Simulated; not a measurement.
# Gap series from Ag(111) / 4.75 Å vacuum / Ag(111)

The current across several gaps between the same faces, first Ag(111) / 4.75 Å vacuum / Ag(111).

Main program and level: unnamed code; plane-wave DFT, PBE, PAW files; density and current solved under bias between two reservoirs (Landauer), atoms on ideal sites; PAW set soft_1.

**1. The starting structure**

The cell holds 22 atoms: 22 Ag. Cell: a = 2.889 Å, b = 2.889 Å, c = 65.933 Å, α = 90.0°, β = 90.0°, γ = 120.0°. It derives from Ag. Regions: left lead, 11 atoms (11 Ag); right lead, 11 atoms (11 Ag). Vacuum lies along c.

**2. Gap of 4.75 Å**

The density is solved on a 8×8 mesh with one point along the slab's normal, since vacuum closes the cell; the transmission takes a finer 16×16 mesh, because tunnelling weighs small parts of the zone. The current is taken at 300 K, and the energy step of 0.036 eV resolves that Fermi function; the density is filled with the wider smearing of 0.1 eV, which the coarser mesh needs. The outer part of each lead acts as a reservoir.

File input.yaml:

```yaml
crystal:
  lattice:
    - [2.8893797293, 0.0, 0.0]
    - [-1.4446898646, 2.5022762467, 0.0]
    - [0.0, 0.0, 65.9333733993]
  atoms:
    - { symbol: Ag, position: [0.0, 0.0, 0.1061677818] }
    - { symbol: Ag, position: [0.3333333333, 0.6666666667, 0.1419488824] }
    - { symbol: Ag, position: [0.6666666667, 0.3333333333, 0.1777299831] }
    - { symbol: Ag, position: [0.0, 0.0, 0.2135110838] }
    - { symbol: Ag, position: [0.3333333333, 0.6666666667, 0.2492921844] }
    - { symbol: Ag, position: [0.6666666667, 0.3333333333, 0.2850732851] }
    - { symbol: Ag, position: [0.0, 0.0, 0.3208543857] }
    - { symbol: Ag, position: [0.3333333333, 0.6666666667, 0.3566354864] }
    - { symbol: Ag, position: [0.6666666667, 0.3333333333, 0.392416587] }
    - { symbol: Ag, position: [0.0, 0.0, 0.4281976877] }
    - { symbol: Ag, position: [0.3333333333, 0.6666666667, 0.4639787883] }
    - { symbol: Ag, position: [0.0, 0.0, 0.5360212117] }
    - { symbol: Ag, position: [0.3333333333, 0.6666666667, 0.5718023123] }
    - { symbol: Ag, position: [0.6666666667, 0.3333333333, 0.607583413] }
    - { symbol: Ag, position: [0.0, 0.0, 0.6433645136] }
    - { symbol: Ag, position: [0.3333333333, 0.6666666667, 0.6791456143] }
    - { symbol: Ag, position: [0.6666666667, 0.3333333333, 0.7149267149] }
    - { symbol: Ag, position: [0.0, 0.0, 0.7507078156] }
    - { symbol: Ag, position: [0.3333333333, 0.6666666667, 0.7864889162] }
    - { symbol: Ag, position: [0.6666666667, 0.3333333333, 0.8222700169] }
    - { symbol: Ag, position: [0.0, 0.0, 0.8580511176] }
    - { symbol: Ag, position: [0.3333333333, 0.6666666667, 0.8938322182] }
kpoints:
  mp_grid: { grid: [8, 8, 1] }
hamiltonian:
  xc: pbe
  pseudopotentials: { kind: paw, paw: { folder: soft_1 } }
scf:
  occupations: { method: fermi_dirac, width: 0.1 }
  max_iter: 80
output:
  current_voltage:
    leads: [[4, 5], [15, 16]]
    bias: [0.6]
    kmesh: [16, 16]
    de: 0.036
    electrode_ends: [10, 11]
  write_potential: true
  write_density: true
  volumetric_format: npy
  elf: true
```

Started as:

```
$ dft run input.yaml --threads 4 --pin off --max-ram 15360MiB --backend cpu --events-out ev --progress --plain --runs-dir out
```

Numbers of over 12 decimals in the logs are rounded to 6 here.

Log:

```text
Engine: dft, aarch64-unknown-linux-gnu
Pseudopotentials: kind: paw
Pseudopotential: Ag, paw, valence charge 19, recommended cutoff 420 eV (normal), soft_1/Ag.paw
Functional definition: PBE
  parameter kappa = 0.804
  parameter beta = 0.066725
  exchange = pbe_x(kappa = kappa, mu = beta*pi^2/3)
  correlation = pbe_c(beta = beta)
Crystal: 22 atoms, lattice volume = 476.700 Å³
Basis set: ecut = 420 eV, 9293 PW (Γ)
Bands: 251, of which v1, the nominal top of the filled ones, is band 209 counted from 1 (208 counted from 0)
Symmetry: 12 space group operations
Space group: P-3m1 (ITA 164), of the structure as read, at distance tolerance 7.8e-5 Å
k-points: 10 of 64
Non-local potential: Ag, projectors of the file, l = 0: 3, l = 1: 2, l = 2: 2, l = 3: 1
PAW form: soft (Blöchl's): semilocal exchange-correlation on the pseudo side does not see the compensation charge
PAW one-centre angular grid: Ag, 590 points (default); XC on 64 Gauss nodes
Initial density: superposition of atomic densities (neutral atoms: chi_scale 0, normalization atom)
Initial wavefunctions: pseudopotential atomic-orbital guess
Functional: x = pbe(κ = 0.804, μ = 0.219515), c = pbe(β = 0.066725)
SCF iter   1: F=—  HF=-166996.926727 eV  |F-HF|=—  |Δ(HF+E_count)|=         —  Δρ=6.07e-2  dr2=2.00e1  ethr=3.10e-3  ⟨swp⟩=5.4  Hψ=8011  notcnv=0  defer=153
preconditioner: auto → LDOS  [metal: Δε(μ)=0.142 eV  Ē_g=10.084 eV  σ=0.100 eV  W_gap=0.31  n_scr=170 (ndim 8)  ℏωp=26.5 eV  f_vac=0.202  D(μ)=7.88/eV (n_scr^D=36)  β→1.0]
SCF iter   2: F=—  HF=-166999.296163 eV  |F-HF|=—  |Δ(HF+E_count)|=    2.37e0  Δρ=8.08e-2  dr2=2.53e1  ethr=3.10e-3  ⟨swp⟩=2.5  Hψ=5168  notcnv=0  defer=260
SCF iter   3: F=—  HF=-166991.787594 eV  |F-HF|=—  |Δ(HF+E_count)|=    7.51e0  Δρ=8.32e-3  dr2=1.80e-1  ethr=3.10e-3  ⟨swp⟩=2.1  Hψ=4499  notcnv=0  defer=260
SCF iter   4: F=—  HF=-166991.796128 eV  |F-HF|=—  |Δ(HF+E_count)|=   8.53e-3  Δρ=1.37e-3  dr2=9.90e-3  ethr=4.31e-5  ⟨swp⟩=2.0  Hψ=4920  notcnv=0  defer=258
SCF iter   5: F=—  HF=-166991.796806 eV  |F-HF|=—  |Δ(HF+E_count)|=   6.78e-4  Δρ=7.60e-4  dr2=2.52e-3  ethr=2.37e-6  ⟨swp⟩=2.3  Hψ=4326  notcnv=0  defer=258
SCF iter   6: F=—  HF=-166991.796807 eV  |F-HF|=—  |Δ(HF+E_count)|=   1.26e-6  Δρ=1.64e-4  dr2=8.80e-5  ethr=6.02e-7  ⟨swp⟩=2.2  Hψ=3839  notcnv=0  defer=258
SCF iter   7: F=—  HF=-166991.796999 eV  |F-HF|=—  |Δ(HF+E_count)|=   1.92e-4  Δρ=5.82e-5  dr2=1.69e-5  ethr=2.11e-8  ⟨swp⟩=2.4  Hψ=4672  notcnv=0  defer=258
SCF iter   8: F=—  HF=-166991.796999 eV  |F-HF|=—  |Δ(HF+E_count)|=   4.71e-7  Δρ=1.23e-5  dr2=6.67e-7  ethr=4.05e-9  ⟨swp⟩=2.1  Hψ=3558  notcnv=0  defer=258
SCF iter   9: F=—  HF=-166991.797000 eV  |F-HF|=—  |Δ(HF+E_count)|=   4.90e-7  Δρ=5.28e-6  dr2=1.72e-7  ethr=2.39e-11  ⟨swp⟩=13.8  Hψ=11333  notcnv=0
SCF iter  10: F=-166991.797000 eV  HF=-166991.797000 eV  |F-HF|=1.16e-10  |Δ(HF+E_count)|=  2.91e-10  Δρ=1.30e-6  dr2=6.52e-9  ethr=2.39e-11  ⟨swp⟩=2.8  Hψ=5266  notcnv=0
SCF 1 converged in 10 iterations: F = -166991.797000 eV  dr2 = 6.52e-9
  greatest PAW one-centre occupation: 1.001 electrons in one spin orbital (limit 2), on the Ag atom at site 13 (counted from 0), in its partial waves of l = 0
bias +0 V, iteration  1: dr2 4.44e-2 eV, mean Fermi level 12.6263 eV
bias +0 V, iteration  2: dr2 2.33e-3 eV, mean Fermi level 12.6211 eV
bias +0 V, iteration  3: dr2 4.18e-4 eV, mean Fermi level 12.6252 eV
bias +0 V, iteration  4: dr2 1.31e-5 eV, mean Fermi level 12.6251 eV
bias +0 V, iteration  5: dr2 1.23e-6 eV, mean Fermi level 12.6256 eV
bias +0 V, iteration  6: dr2 1.25e-7 eV, mean Fermi level 12.6259 eV
bias +0 V, iteration  7: dr2 1.04e-8 eV, mean Fermi level 12.6260 eV
bias +0.6 V, iteration  1: dr2 1.05e2 eV, mean Fermi level 12.6638 eV
bias +0.6 V, iteration  2: dr2 1.27e1 eV, mean Fermi level 12.6265 eV
bias +0.6 V, iteration  3: dr2 2.45e-1 eV, mean Fermi level 12.6263 eV
bias +0.6 V, iteration  4: dr2 1.37e-3 eV, mean Fermi level 12.6246 eV
bias +0.6 V, iteration  5: dr2 7.00e-5 eV, mean Fermi level 12.6239 eV
bias +0.6 V, iteration  6: dr2 3.47e-5 eV, mean Fermi level 12.6240 eV
bias +0.6 V, iteration  7: dr2 2.87e-6 eV, mean Fermi level 12.6239 eV
bias +0.6 V, iteration  8: dr2 1.83e-7 eV, mean Fermi level 12.6239 eV
bias +0.6 V, iteration  9: dr2 3.88e-8 eV, mean Fermi level 12.6239 eV
transmission: 87 of 870 steps passed
transmission: 174 of 870 steps passed
[...]
transmission: 870 of 870 steps passed
WARN: The output density's exchange-correlation potential varies sharply where the density is thin. Do not read a vacuum level from v_tot or v_xc, or from such a field of the output density. On a cell that repeats whose density bears no net charge and no dipole along the vacuum's axis use v_es (v_loc + v_h of the components); under efield.dipole_correction with no amplitude use v_es + v_field, which holds any externa [...]
SCF converged after 10 iterations
Free energy (F): -166991.797000 eV
Harris-Foulkes:  -166991.797000 eV  (|F-HF|=1.16e-10)
Internal energy: -166991.544572 eV  (E = F + TS)
E sigma→0 (E₀):  -166991.670786 eV
Entropy (-TS):   -0.252428 eV (-11.474 meV/atom)
Fermi energy:    12.617607 eV
--- Per-component energies (eV) ---
  E_band       = -7103.225641
  E_kinetic    = 10293.146085
  E_local      = -679046.972546  (includes V_loc(G=0)·N_el)
  E_nonlocal   = 698.256798
  E_hartree    = 338193.536250
  E_xc         = -3499.571714
  E_vxc        = -4429.446832  (∫ρ·V_xc dr)
  E_paw        = -87020.085262  (= ΣΔE_a)
  E_vpaw       = -11005.312945  (= ΣTr[D̂ρ^β])
  E_aug_tail   = 0.008238  (compensation charges beyond the density's cutoff)
  E_ewald      = 253390.137580
  E_smearing   = -0.252428  (= −TS)
  E_closure    = 0.000000  (closes the sum)
  Σ components = -166991.797000   (vs F -166991.797000, Δ=0.00e0)
--- Band table (eV; the first three rows and the last of 10) ---
  k-point 0: bands = [... 205 lower, 9.6080, 9.6221, 9.6221, 9.6222, 9.6222, 9.6920, 9.6920, 9.6920, ... 38 higher]
  k-point 1: bands = [... 205 lower, 9.5653, 9.6397, 9.6398, 9.7116, 9.7116, 9.9726, 10.0258, 10.5849, ... 38 higher]
  k-point 2: bands = [... 205 lower, 9.7462, 9.7521, 9.7521, 10.3207, 10.3692, 11.0408, 11.1061, 11.8526, ... 38 higher]
  k-point 9: bands = [... 205 lower, 14.9648, 15.0931, 15.1005, 15.2806, 15.2923, 15.5175, 15.5281, 15.7839, ... 38 higher]
--- Current–voltage curve ---
  leads      : [4, 5] from 7.00 to 30.59 and [15, 16] from 35.34 to 58.93 Å, reservoirs outside 22.01 and 43.92
  electrodes : end at 30.59 and 35.34 Å
  density    : 266 bands, filled at a thermal energy of 1.000e-1 eV; current at 300 K
  bias (V)   current (A)   every other point   every other energy   edges, levels   drop (V)   electrons moved   misfit (meV)   iterations
        +0      0.0000e0            0.0000e0             0.0000e0        0.0000e0     +0.000            0.00e0           44.3   7
      +0.6     4.2180e-6           4.6470e-6            4.2180e-6      1.5001e-11     +0.556           8.62e-3           46.4   9
  At 0 V the conductance is 7.4428e-6 S, 1.0294e14 S/m².
```

Wall time 3.7 min (4 threads of Arm Neoverse V2, shared host); peak memory 3.9 GiB.

This step gave:

| Quantity | Value |
| --- | --- |
| free energy | -166991.7970 eV |
| energy at zero smearing | -166991.6708 eV |
| Fermi energy | 12.62 eV |
| conductance at 0 V | 1.03e14 S/m² |
| conductance at 0 V per cell | 0.09606 G₀ |
| current at 0.6 V | 4.22e-6 A |
| voltage drop at 0.6 V | 0.5562 V |
| cell area | 7.230 Å² |
| I/V at the lowest positive bias, per cell | 0.09073 G₀ |

Cell area 7.230 Å². The current through one cell, I by bias:

```tsv
bias (V)	current through one cell, I (μA)
0.000	0
0.600	4.22
```

Curves for up to five of the biases; the window between the two Fermi levels is ±V/2. Transmission per spin, zone mean against energy, zero at the mean Fermi level; read off at these points:

```tsv
energy (eV)	0 V	0.6 V
-0.576	-	0.0713
-0.540	-	0.0730
-0.504	-	0.0748
-0.468	-	0.0765
-0.432	-	0.0781
-0.360	-	0.0801
-0.324	-	0.0766
-0.288	0.0904	0.0743
-0.252	0.0931	0.0762
-0.216	0.0958	0.0782
-0.180	0.0987	0.0803
-0.144	0.102	0.0825
-0.108	0.105	0.0847
-0.072	0.107	0.0871
-0.036	0.0909	0.0895
0.000	0.0934	0.0920
0.036	0.0960	0.0945
0.072	0.0986	0.0971
0.108	0.101	0.0997
0.144	0.104	0.102
0.180	0.107	0.104
0.216	0.110	0.105
0.252	0.114	0.0940
0.288	0.117	0.0965
0.324	-	0.0991
0.360	-	0.102
0.432	-	0.106
0.468	-	0.105
0.504	-	0.0938
0.540	-	0.0962
0.576	-	0.0987
```

The open channels of the leads at 0 V, zone mean by energy, zero at the Fermi level:

```tsv
energy (eV)	channels left	channels right
-0.288	0.832	0.832
-0.252	0.832	0.832
-0.216	0.832	0.832
-0.180	0.832	0.832
-0.144	0.832	0.832
-0.108	0.832	0.832
-0.072	0.832	0.832
-0.036	0.809	0.809
0.000	0.809	0.809
0.036	0.809	0.809
0.072	0.809	0.809
0.108	0.809	0.809
0.144	0.809	0.809
0.180	0.809	0.809
0.216	0.809	0.809
0.252	0.809	0.809
0.288	0.809	0.809
```

The Hartree potential energy less that at 0 V, planar mean, 0.6 V by z:

```tsv
z (Å)	Hartree potential energy less that at 0 V, planar mean, 0.6 V (eV)
0	-0.00494
2	0.104
4	0.212
6	0.291
8	0.295
10	0.295
12	0.291
14	0.289
16	0.284
18	0.275
20	0.272
22	0.275
24	0.278
26	0.279
28	0.290
30	0.275
32	0.215
34	-0.175
36	-0.262
38	-0.291
40	-0.278
42	-0.276
44	-0.277
46	-0.277
48	-0.281
50	-0.290
52	-0.294
54	-0.296
56	-0.298
58	-0.301
60	-0.297
62	-0.217
64	-0.110
```

Valence density in the ca plane at fractional y = 0.667, with atoms of Ag within 0.2 Å of it. It is the smooth field of the valence electrons, not physical close to the nuclei.

Ten steps, logarithmic in the rise over the least value, from '0' (0 e/Å³) to '9' (19 e/Å³), each cell a mean:
```
21124431111111112443112343211111100000000000
21124431111111112443112343211111100000000000
11123321123432112332111232111244210000000000
11111111146764211111111121112577521000000000
10011111258986211111001111113799741000000000
10011111258996211111001111114799741000000000
11111111246874211111111111113577631000000000
11122321123432112222111232111344310000000000
```
Columns run along c (16.0 Å, from fractional 0.73 to 0.97 of the cell), rows up along a (2.9 Å). Atoms in or near the plane, at fractional coordinates: Ag at (0.79, 0.33), Ag at (0.89, 0.33).

ELF in the ca plane at fractional y = 0.667, with atoms of Ag within 0.2 Å of it. It is the smooth field of the valence electrons, not physical close to the nuclei.

Ten even steps from '0' (0.00) to '9' (0.78), each cell a mean:
```
22234432222222223443222344222222221100000000
22234432222222223443222344222222221100000000
22223322223332222332222233222233321110000000
22222222235654222222222222223466532110000000
22222222247975222222222222223689642110000000
22222222257975222222222222224699642110000000
22222222245664222222222222223566532110000000
22223322223432222332222232222344321110000000
```
Columns run along c (16.0 Å, from fractional 0.73 to 0.97 of the cell), rows up along a (2.9 Å). Atoms in or near the plane, at fractional coordinates: Ag at (0.79, 0.33), Ag at (0.89, 0.33).

Electrostatic potential energy in the ca plane at fractional y = 0.667, with atoms of Ag within 0.2 Å of it. With pseudopotentials it is smooth inside the atoms' cores, unlike the true potential.

Ten even steps from '0' (-14 eV) to '9' (17 eV), each cell a mean:
```
78852258988888985225887323789888899999999999
78852258998888985225887323789888899999999999
88875578875347887557888656888643689999999999
89988888840003788888999888886100068999999999
99999898710510689999999989984034038999999999
99999998611620689999999999983045038999999999
99988888730002788888999888886100058999999999
88875578874236887557898656888532589999999999
```
Columns run along c (16.0 Å, from fractional 0.73 to 0.97 of the cell; values clipped at the 3rd and 97th percentile), rows up along a (2.9 Å). Atoms in or near the plane, at fractional coordinates: Ag at (0.79, 0.33), Ag at (0.89, 0.33).

I/V at 0.6 V is 0.09073 G0 per cell.

By hand: at 0.6 V the transmission averages 0.0905 per spin between −V/2 and V/2, so I ≈ G0 T V = 7.748×10⁻⁵ S × 0.0905 × 0.6 V = 4.2e-6 A, against 4.2e-6 A from the program's sum.

(Part 1 of 2 ends here.)

[Logs are printed without paths, hosts, clocks, repeated set-up lines and the standing remarks that a program may print on its own settings, such as how far it seeks lower states.]

[Hosts, paths, dates, database ids (printed as entryN), source tags and the programs' standing remarks are cut or masked in the printed files.]
